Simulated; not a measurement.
# Random alloy of the zinc-blende GaP-GaAs line, x = 0.625 (64 atoms): geometry optimisation, part 2 of 3

Wanted: the relaxed structure of random alloy of the zinc-blende GaP-GaAs line, x = 0.625 (64 atoms) and its electronic structure.

Kohn-Sham DFT, PBE, PAW (set soft_2), plane waves.

The cell: 32 Ga, 12 P and 20 As. The host structure and its lattice constant were typed by rule, without a check against the phase diagram. Only the Γ point is sampled in the main run, in a cell whose shortest periodic width is 11 Å.

So far. Step 3 (Cell and atoms relaxed): The relaxation changed the energy by -14.6 meV/atom, and atoms moved by 0.059 Å r.m.s., 0.11 Å at most.

### Step 5. Single point at the relaxed geometry

One more single point at the end of the walk gives the fuller output and checks the residual forces.

File input.yaml:

```yaml
crystal:
  lattice:
    - [11.31834, 0.00164, -0.00128]
    - [0.00164, 11.31645, 0.00194]
    - [-0.00128, 0.00194, 11.31833]
  atoms:
    - { symbol: Ga, position: [0.99669, 0.00259, 0.00382] }
    - { symbol: P, position: [0.12295, 0.12369, 0.12393] }
    - { symbol: Ga, position: [0.00281, 0.24675, 0.24608] }
    - { symbol: As, position: [0.12392, 0.37632, 0.37282] }
    [... 54 atom lines left out ...]
    - { symbol: Ga, position: [0.50051, 0.7572, 0.7506] }
    - { symbol: P, position: [0.62742, 0.87618, 0.87629] }
    - { symbol: Ga, position: [0.75369, 0.50479, 0.75432] }
    - { symbol: P, position: [0.87624, 0.62669, 0.8774] }
    - { symbol: Ga, position: [0.75064, 0.75117, 0.4931] }
    - { symbol: As, position: [0.8741, 0.87432, 0.62518] }
kpoints:
  mp_grid: { grid: [1, 1, 1] }
hamiltonian:
  xc: pbe
scf:
  occupations: { method: fermi_dirac, width: 0.025 }
output:
  forces: true
  stress: true
  populations: true
  dos:
    method: { smearing: { sigma: 0.08 } }
    de: 0.05
    projected: { site_lists: { As: [As], Ga: [Ga], P: [P] } }
  eigenvalues: true
  write_density: true
  write_potential: true
  volumetric_format: npy
```

Started as:

```console
dft run input.yaml --threads 4 --pin off --max-ram 8192MiB --backend cpu --events-out ev --progress --plain --runs-dir out
```

Numbers of over 12 decimals in the logs are rounded to 6 here.

The program printed:

```text
[...]
Crystal: 64 atoms, lattice volume = 1449.690 Å³
Basis set: ecut = 420 eV, 28353 PW (Γ), exchange–correlation on 160×160×160 points (8 copies of the dense FFT grid, shifted against one another)
Bands: 466, of which v1, the nominal top of the filled ones, is band 388 counted from 1 (387 counted from 0)
Symmetry: 1 space group operations
[...]
k-points: 1
[...]
SCF iter   1: F=—  HF=-227265.825729 eV  |F-HF|=—  |Δ(HF+E_count)|=         —  Δρ=1.90e-3  dr2=3.47e-2  ethr=1.77e-3  ⟨swp⟩=7.0  Hψ=1849  notcnv=0  defer=14
[...]
SCF iter   9: F=-227265.778750 eV  HF=-227265.778750 eV  |F-HF|=1.09e-8  |Δ(HF+E_count)|=   4.07e-9  Δρ=8.04e-7  dr2=9.28e-9  ethr=1.29e-11  ⟨swp⟩=17.0  Hψ=4268  notcnv=0
SCF 1 converged in 9 iterations: F = -227265.778750 eV  dr2 = 9.28e-9
[...]
SCF converged after 9 iterations
Free energy (F): -227265.778750 eV
[...]
Internal energy: -227265.778740 eV  (E = F + TS)
E sigma→0 (E₀):  -227265.778745 eV
Entropy (-TS):   -0.000010 eV (-0.000 meV/atom)
Fermi energy:    7.637466 eV
[...]
--- Forces (eV/Å), atoms counted from 1 ---
  atom   1  Ga    -0.00235605    -0.00401757     0.00774986
  atom   2  P     -0.00672955     0.00022370     0.00147909
  atom   3  Ga     0.00046410     0.00297694    -0.00988579
  atom   4  As     0.00055626     0.00174902    -0.00341314
  atom   5  Ga     0.00786702     0.00808123    -0.00406951
  atom   6  As    -0.00200903    -0.00771393    -0.00229312
  atom   7  Ga     0.00449019     0.00693700     0.00308924
  atom   8  As    -0.00027517    -0.00531850    -0.00137601
  atom   9  Ga    -0.00337785    -0.00444755    -0.01093630
  atom  10  As    -0.00025632    -0.00440908     0.00761028
  atom  11  Ga    -0.00197814     0.01099107     0.00113762
  atom  12  P     -0.00368397     0.00166023     0.00199981
  atom  13  Ga     0.00697082     0.00004796    -0.01362439
  atom  14  As    -0.00744791    -0.00700061     0.00178348
[...]
atom  63  Ga     0.00078122     0.00813072    -0.00009466
  atom  64  As     0.00300781    -0.00106677    -0.00468230
  max |Σ_I F_I| component: 1.23e-6 eV/Å
--- Stress (GPa, compression-positive) ---
       -0.025154      -0.013057       0.010338
       -0.013057      -0.011384      -0.015531
        0.010338      -0.015531      -0.025033
  P = ⅓ Tr σ = -0.0205 GPa (-0.205 kbar)
--- Band table (eV) ---
[...]
--- Löwdin populations: 64 sites ---
  site symbol       q [e]
     0     Ga     12.9183
     1      P      5.0296
     2     Ga     12.9250
[...]
63     As     15.0471
  spilling = 0.001734 (of n_electrons = 776.000000)
```

Wall time 38 s (4 threads of Intel Xeon Platinum 8259CL at 2.50GHz (Skylake/Cascade Lake), shared host); peak memory 2.2 GiB; 2.3 min of CPU time.

The run gave:

- free energy: -227265.7787 eV
- free energy per atom: -3551.0278 eV/atom
- SCF cycles: 9
- pressure: -0.02052 GPa
- r.m.s. force component: 0.0048 eV/Å
- longest force: 0.01944 eV/Å
- Fermi energy: 7.637 eV
- gap (highest filled to lowest empty level): 0.6108 eV
- spilling of the projection: 0.001734

Löwdin charges by element (they lack the spilled electrons, 0.021 e an atom on average):

```csv
element,coordination,atoms,mean charge (e),spread,least,most
As,all,20,-0.0451,0.0014,-0.0476,-0.0415
Ga,all,32,0.0819,0.0041,0.0734,0.0913
P,all,12,-0.0311,0.0016,-0.0351,-0.0296
```

States in the cell by windows of 1 eV, zero at the Fermi level; the larger projections on atomic orbitals stand beside the total:

```
from (eV)  to (eV)  total  Ga p  As p   P p  Ga s  As s  P s
      -14      -13    0.0   0.0   0.0   0.0   0.0   0.0  0.0
      -13      -12    2.0   0.0   0.0   0.0   0.8   0.8  0.3
      -12      -11   33.2   7.0   0.7   0.4   5.9  14.5  3.8
      -11      -10   27.3   6.7   0.2   0.1   1.9   9.1  8.4
      -10       -9    1.5   0.4   0.0   0.0   0.0   0.3  0.7
       -9       -8    0.0   0.0   0.0   0.0   0.0   0.0  0.0
       -8       -7    2.9   0.0   0.6   0.7   1.6   0.0  0.0
       -7       -6   23.1   1.6   6.0   4.0  11.1   0.2  0.1
       -6       -5   24.0   2.3   5.9   4.0   8.7   1.7  1.1
       -5       -4   12.0   0.4   2.8   2.4   3.9   1.4  1.0
       -4       -3   48.7  17.8  17.3  11.5   1.2   0.2  0.1
       -3       -2   20.4   6.5   7.3   6.4   0.0   0.0  0.0
       -2       -1   55.0  14.7  26.8  12.8   0.0   0.0  0.0
       -1        0    6.0   0.7   3.6   1.6   0.0   0.0  0.0
        0        1   10.0   1.9   0.5   0.4   4.1   1.7  1.2
        1        2   24.0   9.0   3.3   2.0   5.2   1.2  0.8
        2        3   32.9  10.6   5.2   3.3   6.5   2.5  1.6
        3        4   10.9   5.9   1.3   1.0   1.0   0.3  0.3
        4        5   42.7  16.6   8.3   5.7   4.3   0.2  0.1
```

Between -26 and -14 eV lie 320 more states.

The stored curve holds about 576 of the 776 electrons; the rest, give or take the few that broadening carries across the Fermi level, lie in deeper levels below its range.

The levels nearest the highest filled one (over half full), pooled over k-points and spins:

| level less the highest filled one (eV) | occupation |
| --- | --- |
| -0.962 | 2 |
| -0.954 | 2 |
| -0.930 | 2 |
| -0.0118 | 2 |
| -0.0114 | 2 |
| 0 | 2 |
| 0.611 | 0 |
| 1.05 | 0 |
| 1.06 | 0 |
| 1.07 | 0 |
| 1.07 | 0 |
| 1.49 | 0 |

Valence density in the ac plane at fractional y = 0.122, with atoms of P and As within 0.2 Å of it. It is the smooth field of the valence electrons, not physical close to the nuclei.

Ten steps, logarithmic in the rise over the least value, from '_' (0 e/Å³) to '@' (24 e/Å³), each cell a mean:
```
__________________....::::......__________________....::::......
________________....--++**==::..________________....::::::::::..
________________..::++@@@@##--..________________..::::..__::::..
________________..::==##%%**--..________________..::::::::::::..
__________________..::----::....__________________..::::::::....
____________________..........______________________........____
__....::::......__________________....::::......________________
....--++**==::..________________....--++**==::..________________
..::++@@@@##--..________________..::++@@@@##--..________________
..::==##%%**--..________________..::==##%%**--..________________
__..::----::....__________________..::------::..________________
____..........______________________..........__________________
__________________............____________________..............
________________....--++**==::..________________....--++++==::..
________________..::++%%@@##--..________________..::++%%@@##--..
________________..::==%%%%**--..________________..::==%%@@##--..
________________....::----::::..__________________..::--==--::..
__________________............______________________..........__
__..............__________________............__________________
....::::::::::..________________....::::::::::..________________
..::::....::::..________________..::::....::::..________________
..::::::..::::..________________..::::::..::::..________________
....::::::::....__________________..::::::::::..________________
__............______________________..........__________________
```
Columns run along a (11.3 Å), rows up along c (11.3 Å). Atoms in or near the plane, at fractional coordinates: P at (0.12, 0.12), As at (0.38, 0.37), As at (0.12, 0.63), As at (0.38, 0.88), P at (0.63, 0.12), As at (0.88, 0.37), As at (0.63, 0.63), P at (0.88, 0.88).

Electrostatic potential energy in the ac plane at fractional y = 0.122, with atoms of P and As within 0.2 Å of it. With pseudopotentials it is smooth inside the atoms' cores, unlike the true potential.

Ten even steps from '_' (-33 eV) to '@' (11 eV), each cell a mean:
```
@@@@@@@@@@@@@@@@@@@@%%####%%@@@@@@@@@@@@@@@@@@@@@@@@%%%%##%%@@@@
@@@@@@@@@@@@@@@@@@%%****##++##%%@@@@@@@@@@@@@@@@@@%%++....--##@@
@@@@@@@@@@@@@@@@@@##**@@@@%%++%%@@@@@@@@@@@@@@@@@@##..______==%%
@@@@@@@@@@@@@@@@@@##++%%@@##++%%@@@@@@@@@@@@@@@@@@%%--____..++%%
@@@@@@@@@@@@@@@@@@%%##******%%@@@@@@@@@@@@@@@@@@@@@@##++++**%%@@
@@@@@@@@@@@@@@@@@@@@@@@@@@@@@@@@@@@@@@@@@@@@@@@@@@@@@@@@@@@@@@@@
@@@@%%####%%@@@@@@@@@@@@@@@@@@@@@@@@%%####%%@@@@@@@@@@@@@@@@@@@@
@@%%****##++##@@@@@@@@@@@@@@@@@@@@%%****##++**@@@@@@@@@@@@@@@@@@
@@****@@@@%%++%%@@@@@@@@@@@@@@@@@@##**@@@@%%++%%@@@@@@@@@@@@@@@@
@@##++%%@@##**%%@@@@@@@@@@@@@@@@@@##++%%@@##++%%@@@@@@@@@@@@@@@@
@@%%##******%%@@@@@@@@@@@@@@@@@@@@@@##******%%@@@@@@@@@@@@@@@@@@
@@@@@@@@@@@@@@@@@@@@@@@@@@@@@@@@@@@@@@@@@@@@@@@@@@@@@@@@@@@@@@@@
@@@@@@@@@@@@@@@@@@@@%%%%##%%@@@@@@@@@@@@@@@@@@@@@@@@@@%%%%%%@@@@
@@@@@@@@@@@@@@@@@@%%******++##@@@@@@@@@@@@@@@@@@@@%%******++##@@
@@@@@@@@@@@@@@@@@@##**@@@@%%++%%@@@@@@@@@@@@@@@@@@##**@@@@%%++%%
@@@@@@@@@@@@@@@@@@##++%%@@##++%%@@@@@@@@@@@@@@@@@@##++@@@@##++%%
@@@@@@@@@@@@@@@@@@%%##**++**%%@@@@@@@@@@@@@@@@@@@@%%##++++**##@@
@@@@@@@@@@@@@@@@@@@@@@@@%%@@@@@@@@@@@@@@@@@@@@@@@@@@@@%%%%@@@@@@
@@@@@@%%%%%%@@@@@@@@@@@@@@@@@@@@@@@@@@%%%%%%@@@@@@@@@@@@@@@@@@@@
@@%%++::..==##@@@@@@@@@@@@@@@@@@@@%%**::..--##@@@@@@@@@@@@@@@@@@
@@##..______++%%@@@@@@@@@@@@@@@@@@##::______==%%@@@@@@@@@@@@@@@@
@@##::______++%%@@@@@@@@@@@@@@@@@@%%--______++%%@@@@@@@@@@@@@@@@
@@%%##++==**%%@@@@@@@@@@@@@@@@@@@@@@##++==**%%@@@@@@@@@@@@@@@@@@
@@@@@@@@@@@@@@@@@@@@@@@@@@@@@@@@@@@@@@@@@@@@@@@@@@@@@@@@@@@@@@@@
```
Columns run along a (11.3 Å; values clipped at the 3rd and 97th percentile), rows up along c (11.3 Å). Atoms in or near the plane, at fractional coordinates: P at (0.12, 0.12), As at (0.38, 0.37), As at (0.12, 0.63), As at (0.38, 0.88), P at (0.63, 0.12), As at (0.88, 0.37), As at (0.63, 0.63), P at (0.88, 0.88).

Mean Löwdin charges: As -0.05, Ga +0.08, P -0.03 e. Charges this small depend on the projection, at times even in sign.

A closer look about P56, picked at random: 10 atoms, nearest first, numbered in the order of the input, with positions taken from that point.

```csv
atom,x,y,z,distance (Å),bonds,Löwdin charge (e)
P56,0.00,0.00,0.00,0.00,4,-0.04
Ga55,-1.36,-1.38,-1.44,2.42,4,0.08
Ga1,1.38,1.44,-1.37,2.42,4,0.08
Ga37,-1.45,1.36,1.38,2.42,4,0.08
Ga19,1.41,-1.41,1.40,2.43,4,0.09
As38,0.00,2.79,2.80,3.95,4,-0.05
As50,-2.79,-2.80,0.00,3.95,4,-0.05
P34,-2.80,2.79,-0.01,3.95,4,-0.03
P54,0.01,-2.79,2.80,3.96,4,-0.03
P46,0.00,2.81,-2.79,3.96,4,-0.03
```

The column of bonds counts only the pairs Ga-As within 2.88 Å, Ga-P within 2.83 Å; other neighbours, such as metal atoms beside each other in a compound, aren't counted, and periodic images can show an atom twice.

### Step 6. K-mesh 2×2×2

Large cells are often run on few k-points; this run checks whether the reference had enough.

Changes to input.yaml since step 5:

```diff
@@ -8,3 +8,3 @@
 kpoints:
-  mp_grid: { grid: [1, 1, 1] }
+  mp_grid: { grid: [2, 2, 2] }
 hamiltonian:
@@ -22,4 +22 @@
   eigenvalues: true
-  write_density: true
-  write_potential: true
-  volumetric_format: npy
```

The program printed:

```text
[...]
Crystal: 64 atoms, lattice volume = 1449.690 Å³
Basis set: ecut = 420 eV, 28353 PW (Γ), exchange–correlation on 160×160×160 points (8 copies of the dense FFT grid, shifted against one another)
Bands: 466, of which v1, the nominal top of the filled ones, is band 388 counted from 1 (387 counted from 0)
Symmetry: 1 space group operations
[...]
k-points: 8
[...]
SCF iter   1: F=—  HF=-227271.385840 eV  |F-HF|=—  |Δ(HF+E_count)|=         —  Δρ=1.60e-3  dr2=6.50e-2  ethr=1.77e-3  ⟨swp⟩=6.4  Hψ=13975  notcnv=0  defer=177
[...]
SCF iter   7: F=—  HF=-227271.331483 eV  |F-HF|=—  |Δ(HF+E_count)|=   1.15e-6  Δρ=5.64e-6  dr2=5.19e-7  ethr=1.39e-9  ⟨swp⟩=2.5  Hψ=6358  notcnv=0  defer=552
SCF iter   8: F=-227271.331484 eV  HF=-227271.331484 eV  |F-HF|=4.85e-8  |Δ(HF+E_count)|=   1.16e-6  Δρ=1.72e-6  dr2=4.48e-8  ethr=1.29e-11  ⟨swp⟩=13.0  Hψ=22351  notcnv=0
SCF 1 converged in 8 iterations: F = -227271.331484 eV  dr2 = 4.48e-8
[...]
SCF converged after 8 iterations
Free energy (F): -227271.331484 eV
[...]
Internal energy: -227271.331483 eV  (E = F + TS)
E sigma→0 (E₀):  -227271.331483 eV
Entropy (-TS):   -0.000001 eV (-0.000 meV/atom)
Fermi energy:    7.594611 eV
[...]
Σ components = -227271.331484   (vs F -227271.331484, Δ=0.00e0)
--- Forces (eV/Å), atoms counted from 1 ---
  atom   1  Ga    -0.01648064     0.00937008     0.02303618
  atom   2  P     -0.00024772     0.00690380     0.00891573
  atom   3  Ga     0.01655092    -0.01258527    -0.02321136
  atom   4  As     0.00192589    -0.00637291     0.00461998
[...]
atom  64  As     0.00364751    -0.00021391    -0.00352323
  max |Σ_I F_I| component: 2.18e-6 eV/Å
--- Stress (GPa, compression-positive) ---
       -0.223009      -0.013542       0.010053
       -0.013542      -0.208417      -0.015946
        0.010053      -0.015946      -0.222908
  P = ⅓ Tr σ = -0.2181 GPa (-2.181 kbar)
--- Band table (eV; the first three rows and the last of 8) ---
[...]
--- Löwdin populations: 64 sites ---
  site symbol       q [e]
     0     Ga     12.9405
     1      P      5.0076
     2     Ga     12.9482
[...]
63     As     15.0217
  spilling = 0.001798 (of n_electrons = 776.000000)
```

Elapsed: 5.9 min, on 4 threads; peak memory 6.2 GiB.

The program notes that it cut back its work space to fit the memory limit.

Geometry and reference: those of the single point at the relaxed geometry.

Forces differ from those of the single point at the relaxed geometry by 11 meV/Å r.m.s.; the energy by -87 meV/atom, the pressure by -0.20 GPa and the gap by +0.015 eV. It took 5.9 min and 8 cycles; the reference's time can't be set against it, since the two runs asked for unlike analyses.

(Continued in part 3 of 3.)

[Logs are printed without paths, hosts, clocks, repeated set-up lines and the standing remarks that a program may print on its own settings, such as how far it seeks lower states.]

[Hosts, paths, dates, database ids (printed as entryN), source tags and the programs' standing remarks are cut or masked in the printed files.]
